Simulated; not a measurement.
# Al/BaSnO3/FeCo: conductance against the thickness of the layer, part 4 of 6

How fast does the current through Al/BaSnO3/FeCo fall with each added layer? The lower electrode is Al fcc(001) sqrt2 x sqrt2, the upper one FeCo B2(001) sqrt2 x sqrt2; the barrier is BaSnO3 perovskite(001) (SnO2 and BaO faces). In the first transport cell, after relaxation, the nearest pair of electrode and barrier is Al–O at 1.86 Å, along the normal, at the lower face and Co–O at 2.91 Å, along the normal, at the upper one. A cell of one octahedron a layer forbids their tilts. All share a net of side 4.19 Å, which strains the lower electrode by +3.7 %, the upper one by +4.3 % and the barrier by +0.0 %, against typed lattice constants near PBE's. The first steps treat the bulk electrodes alone.

PBE DFT, plane waves, PAW files (the session's first sound run).

So far. Step 4 (Relaxing the interfaces): The largest force component on a free atom ends at 0.032 eV/Å. The work functions of the outer faces are 4.25 and 3.96 eV. Step 5 (The open system: T(E)): At the Fermi level the transmission is 0.014 (up) and 0.039 (down), as a zone mean for one spin on this coarse mesh. At the Fermi level the layers of this cell's barrier hold from 0.017 to 0.14 states an eV and atom.

## Step 6: Conductance on a fine mesh, atomic planes in the barrier 2, gap between the electrodes 7.23 Å

Level of this step: PBE DFT, plane waves, PAW files; ballistic transmission by layer matching between semi-infinite leads.

System of this step: Al/BaSnO3/FeCo. The cell holds 53 atoms: 22 Al, 3 O, 1 Sn, 1 Ba, 14 Co and 12 Fe. Cell: a = 4.190 Å, b = 4.190 Å, c = 56.893 Å, α = 90.0°, β = 90.0°, γ = 90.0°. Regions: left electrode, 22 atoms (22 Al); barrier, 5 atoms (3 O, 1 Sn and 1 Ba); right electrode, 26 atoms (14 Co and 12 Fe). Vacuum lies along c.

The conductance needs T(E) within ten thermal energies of the Fermi level, on steps under 1.5 kT, and a finer mesh (18×18), since the current can rest on few wavevectors.

File input.yaml:

```yaml
crystal:
  lattice:
    - [4.19, 0.0, 0.0]
    - [0.0, 4.19, 0.0]
    - [0.0, 0.0, 56.8932975945]
  atoms:
    - { symbol: Al, position: [0.0, 0.0, 0.12303734] }
    - { symbol: Al, position: [0.5, 0.5, 0.12303734] }
    - { symbol: Al, position: [0.5, 0.0, 0.1575661728] }
    - { symbol: Al, position: [0.0, 0.5, 0.1575661728] }
    - { symbol: Al, position: [0.0, 0.0, 0.1920950056] }
    - { symbol: Al, position: [0.5, 0.5, 0.1920950056] }
    - { symbol: Al, position: [0.5, 0.0, 0.2266238383] }
    - { symbol: Al, position: [0.0, 0.5, 0.2266238383] }
    - { symbol: Al, position: [0.0, 0.0, 0.2611526711] }
    - { symbol: Al, position: [0.5, 0.5, 0.2611526711] }
    - { symbol: Al, position: [0.5, 0.0, 0.2956815039] }
    - { symbol: Al, position: [0.0, 0.5, 0.2956815039] }
    - { symbol: Al, position: [0.0, 0.0, 0.3302103367] }
    - { symbol: Al, position: [0.5, 0.5, 0.3302103367] }
    - { symbol: Al, position: [0.5, 0.0, 0.3647391695] }
    - { symbol: Al, position: [0.0, 0.5, 0.3647391695] }
    - { symbol: Al, position: [0.0, 0.0, 0.3992680022] }
    - { symbol: Al, position: [0.5, 0.5, 0.3992680022] }
    - { symbol: Al, position: [0.5, 0.0, 0.433796835] }
    - { symbol: Al, position: [0.0, 0.5, 0.433796835] }
    - { symbol: Al, position: [0.0, 0.0, 0.4665300889] }
    - { symbol: Al, position: [0.5, 0.5, 0.4665300889] }
    - { symbol: O, position: [0.0, 0.0, 0.4992289295] }
    - { symbol: O, position: [0.5, 0.5, 0.4992289295] }
    - { symbol: Sn, position: [0.0, 0.5, 0.5044609521] }
    - { symbol: O, position: [0.0, 0.5, 0.54111151] }
    - { symbol: Ba, position: [0.5, 0.0, 0.5422660136] }
    - { symbol: Co, position: [0.0, 0.5, 0.5922310179], spin: 1.7 }
    - { symbol: Co, position: [0.5, 0.0, 0.594901761], spin: 1.7 }
    - { symbol: Fe, position: [0.5, 0.5, 0.613471179], spin: 2.4 }
    - { symbol: Fe, position: [0.0, 0.0, 0.613471179], spin: 2.4 }
    - { symbol: Co, position: [0.0, 0.5, 0.63742495], spin: 1.7 }
    - { symbol: Co, position: [0.5, 0.0, 0.63742495], spin: 1.7 }
    - { symbol: Fe, position: [0.5, 0.5, 0.661378721], spin: 2.4 }
    - { symbol: Fe, position: [0.0, 0.0, 0.661378721], spin: 2.4 }
    - { symbol: Co, position: [0.0, 0.5, 0.685332492], spin: 1.7 }
    - { symbol: Co, position: [0.5, 0.0, 0.685332492], spin: 1.7 }
    - { symbol: Fe, position: [0.5, 0.5, 0.709286263], spin: 2.4 }
    - { symbol: Fe, position: [0.0, 0.0, 0.709286263], spin: 2.4 }
    - { symbol: Co, position: [0.0, 0.5, 0.733240034], spin: 1.7 }
    - { symbol: Co, position: [0.5, 0.0, 0.733240034], spin: 1.7 }
    - { symbol: Fe, position: [0.5, 0.5, 0.757193805], spin: 2.4 }
    - { symbol: Fe, position: [0.0, 0.0, 0.757193805], spin: 2.4 }
    - { symbol: Co, position: [0.0, 0.5, 0.781147576], spin: 1.7 }
    - { symbol: Co, position: [0.5, 0.0, 0.781147576], spin: 1.7 }
    - { symbol: Fe, position: [0.5, 0.5, 0.805101347], spin: 2.4 }
    - { symbol: Fe, position: [0.0, 0.0, 0.805101347], spin: 2.4 }
    - { symbol: Co, position: [0.0, 0.5, 0.829055118], spin: 1.7 }
    - { symbol: Co, position: [0.5, 0.0, 0.829055118], spin: 1.7 }
    - { symbol: Fe, position: [0.5, 0.5, 0.853008889], spin: 2.4 }
    - { symbol: Fe, position: [0.0, 0.0, 0.853008889], spin: 2.4 }
    - { symbol: Co, position: [0.0, 0.5, 0.87696266], spin: 1.7 }
    - { symbol: Co, position: [0.5, 0.0, 0.87696266], spin: 1.7 }
magnetization:
  spin_polarized: true
kpoints:
  mp_grid: { grid: [6, 6, 1] }
scf:
  occupations: { method: fermi_dirac, width: 0.1 }
  max_iter: 150
hamiltonian:
  xc: pbe
output:
  transmission:
    kmesh: [18, 18]
    e_range: [-0.26, 0.27]
    de: 0.0375
    leads: [[8, 10], [39, 43]]
```

Command:

```bash
$ dft run input.yaml --threads 8 --pin off --max-ram 40960MiB --backend cuda --events-out ev --progress --plain --runs-dir out
```

Numbers of over 12 decimals in the logs are rounded to 6 here.

What it wrote:

```text
[...]
Crystal: 53 atoms, lattice volume = 998.824 Å³
Basis set: ecut = 420 eV, 19315 PW (Γ)
Bands: 355, of which v1, the nominal top of the filled ones, is band 269 counted from 1 (268 counted from 0)
Symmetry: 8 space group operations
[...]
k-points: 10 of 36
[...]
Starting moments: Σ|m| = 52.6 μB on 26 of 53 sites
[...]
SCF iter   1: F=—  HF=-151024.277900 eV  |F-HF|=—  |Δ(HF+E_count)|=         —  Δρ=5.73e-2 (↑3.19e-2 ↓5.73e-2)  dr2=4.12e2  dr2_m=1.23e1  M=58.397 μB ∫|m|=59.133 μB  β_m=0.30  ethr=3.10e-3  ⟨swp⟩=8.2  Hψ=32685  notcnv=0  defer=250
[...]
SCF iter   5: F=—  HF=-151030.143244 eV  |F-HF|=—  |Δ(HF+E_count)|=   7.84e-1  Δρ=4.90e-3 (↑4.90e-3 ↓3.55e-3)  dr2=1.19e0  dr2_m=9.50e-2  M=57.900 μB ∫|m|=61.221 μB  β_m=0.43  ethr=3.10e-3  ⟨swp⟩=2.0  Hψ=11459  notcnv=0  defer=501
[...]
SCF 1 converged in 18 iterations: F = -151030.319219 eV  dr2 = 6.74e-8
[...]
SCF converged after 18 iterations
[...]
--- Transmission ---
  basis      : 149 plane waves across, 40 finite elements along
  points     : 55, standing for a mesh of 18 x 18
  on the GPU : 55 up, 55 down of these points
  filling    : by the input's occupations and mesh, since the crystals that have channels conduct as metals do. If one of these is a semiconductor, that mesh has misplaced its level
[...]
filled         : 77.9 meV over the level at which it is neutral
    channels       : 3.416667e0 up, 3.416667e0 down
    conductance    : 1.5141e15 S/m² at 300 K; may be off by some 0.0 % by where its bands' edges are placed, 4.2 % from the k-mesh, 1.2 % from the distance to neutral
[...]
filled         : 47.1 meV under the level at which it is neutral
    channels       : 2.194444e0 up, 2.108025e0 down
[...]
slowest decay  : 0.0250 /Å at (0.2778, 0.1667)
  junction   : crystal 0 to crystal 1, 16.54 to 41.03 Å
    transmission   : 4.175200e-2 up, 2.954122e-2 down
    conductance    : 1.7687e13 S/m² at 300 K (1.5869e13 on every other point, 1.8297e13 on every other energy)
    error estimate : 3.4 % from the energy spacing and 15.9 % from band edges of the leads and from resonances (wavevectors taken as independent; lower de), 22.2 % from the k-mesh, 73.6 % from the steps of its leads' Hamiltonians or their offsets (lay more layers), 27.0 % from the distance to neutral
    resistance     : 5.5677e-2 Ω µm² beyond half of each lead's own
```

It took 1.9 min on 1 × NVIDIA GB200 with 8 threads of Arm Neoverse V2, shared host; peak memory 2.4 GiB; 12 min of CPU time.

Numbers from this step:

* free energy: -151030.3192 eV
* Fermi energy: 8.252 eV
* total moment: 57.63 μB
* absolute moment: 61.42 μB
* transmission at the Fermi level, spin up: 0.04175
* transmission at the Fermi level, spin down: 0.02954
* potential step in the lower lead: 28.8 meV
* ballistic conductance of the lower lead: 1.51e15 S/m²
* ballistic conductance of the upper lead: 9.56e14 S/m²
* junction conductance: 1.77e13 S/m²
* error estimates by source, in the log's order: 3.4, 15.9, 22.2, 73.6, 27 %
* resistance-area product beyond the leads: 0.05568 Ω um²

Each spin. The transmission, zone mean by energy, zero at the Fermi level:

```csv
energy (eV),"transmission, up","transmission, down"
-0.260,0.0700,0.0220
-0.223,0.0620,0.0373
-0.185,0.0543,0.027
-0.147,0.0533,0.00852
-0.110,0.0486,0.00709
-0.072,0.0467,0.00683
-0.035,0.0411,0.0250
0.003,0.0418,0.0295
0.040,0.052,0.0990
0.077,0.0507,0.0517
0.115,0.0606,0.0515
0.152,0.0681,0.0450
0.190,0.0679,0.0567
0.228,0.0720,0.0894
0.265,0.0734,0.0873
```

Each spin. Table of open channels, zone mean by energy, zero at the Fermi level:

```csv
energy (eV),"lower lead, up","upper lead, up","lower lead, down","upper lead, down"
-0.260,3.41,2.27,3.41,0.880
-0.223,3.37,2.25,3.37,0.966
-0.185,3.40,2.20,3.40,1.12
-0.147,3.48,2.25,3.48,1.17
-0.110,3.46,2.17,3.46,1.48
-0.072,3.50,2.19,3.50,1.65
-0.035,3.47,2.13,3.47,2.00
0.003,3.42,2.19,3.42,2.11
0.040,3.42,2.22,3.42,2.43
0.077,3.42,2.22,3.42,2.61
0.115,3.38,2.25,3.38,2.94
0.152,3.37,2.29,3.37,3.32
0.190,3.34,2.37,3.34,3.72
0.228,3.39,2.37,3.39,4.39
0.265,3.45,2.44,3.45,4.54
```

Transmission over k1 and k2. At 0.0025 eV from the Fermi level, spin up.

Ten even steps from '_' (0.001) to '@' (0.185):
```
====--..__________..__________..--==
------::..==++--..__..--++==..::----
....::--##++==----__----==++##--::..
____..##________++**++________##..__
____==++________......________++==__
____++==____..__________..____==++__
____----________------________----__
____..--++..__--==++==--__..++--..__
__..____**..__--++@@++--__..**____..
____..--++..__--==++==--__..++--..__
____----________------________----__
____++==____..__________..____==++__
____==++________......________++==__
____..##________++**++________##..__
....::--##++==----__----==++##--::..
------::..==++--..__..--++==..::----
====--..__________..__________..--==
====--..______________________..--==
```
Columns: k1 (b1) from -0.5 to 0.444; rows upwards: k2 (b2) from -0.5 to 0.444.

Transmission over k1 and k2. At 0.0025 eV from the Fermi level, spin dn; zeros and values more than six decades under the largest are shown at that floor.

log10 of the mean of each cell. Values, 12 rows by 16 columns:
```
-1.0 -1.2 -1.8 -2.7 -2.7 -2.9 -3.2 -1.8 -1.7 -1.9 -3.2 -2.8 -2.7 -2.7 -1.8 -1.2
-1.9 -2.0 -2.4 -2.5 -2.7 -3.1 -3.8 -2.6 -1.9 -2.7 -3.8 -3.0 -2.6 -2.5 -2.4 -2.0
-2.9 -2.8 -2.6 -2.9 -3.4 -4.8 -1.7 -1.5 -2.3 -1.5 -1.8 -4.7 -3.4 -2.8 -2.5 -2.8
-3.1 -2.9 -2.9 -3.6 -5.0 -2.1 -0.5 -1.0 -2.0 -0.9 -0.5 -2.2 -4.9 -3.5 -2.9 -3.0
-1.9 -2.2 -2.8 -3.5 -1.3 -0.5 -0.8 -1.8 -2.5 -1.6 -0.7 -0.6 -1.4 -3.5 -2.8 -2.1
-1.8 -1.7 -1.8 -2.6 -1.7 -1.7 -2.2 -2.4 -2.7 -2.4 -2.2 -1.6 -1.8 -2.5 -1.8 -1.7
-1.6 -1.9 -2.6 -3.3 -1.3 -0.7 -1.0 -2.0 -2.5 -1.8 -1.0 -0.8 -1.4 -3.2 -2.5 -1.9
-2.8 -3.2 -3.5 -4.2 -1.9 -0.8 -0.4 -1.1 -2.3 -0.9 -0.4 -0.9 -2.0 -4.1 -3.4 -3.1
-2.9 -2.7 -2.5 -3.0 -3.7 -5.1 -1.4 -1.2 -2.0 -1.2 -1.5 -5.0 -3.6 -3.0 -2.5 -2.8
-2.6 -2.7 -2.6 -2.5 -2.9 -3.5 -4.3 -3.1 -2.4 -3.1 -4.2 -3.5 -2.9 -2.5 -2.6 -2.7
-1.2 -1.4 -2.0 -2.7 -2.5 -2.8 -3.3 -2.0 -1.6 -2.1 -3.3 -2.8 -2.6 -2.7 -1.9 -1.3
-0.9 -1.0 -1.7 -2.6 -2.9 -3.1 -2.7 -1.6 -1.9 -1.6 -2.7 -3.1 -2.9 -2.6 -1.6 -1.0
```
Columns: k1 (b1) from -0.5 to 0.444; rows upwards: k2 (b2) from -0.5 to 0.444.

G = 1.8e13 S/m² (1/G = 0.0565 Ω µm²). The largest error estimate is 74 %, from the leads' potential steps. In the worse lead the potential repeats within 29 meV, which the program flags as too much for a lead, so G carries that doubt. By hand, Landauer's formula with T at one energy: G = (e²/h) ΣT / A = 3.874e-5 S × 0.0713 / 17.56 Å² = 1.6e13 S/m², with T summed over both spins. The printed value averages T over the Fermi window and is 1.1 times this.

[end of part 4 of 6]

[Logs are printed without paths, hosts, clocks, repeated set-up lines and the standing remarks that a program may print on its own settings, such as how far it seeks lower states.]

[Hosts, paths, dates, database ids (printed as entryN), source tags and the programs' standing remarks are cut or masked in the printed files.]
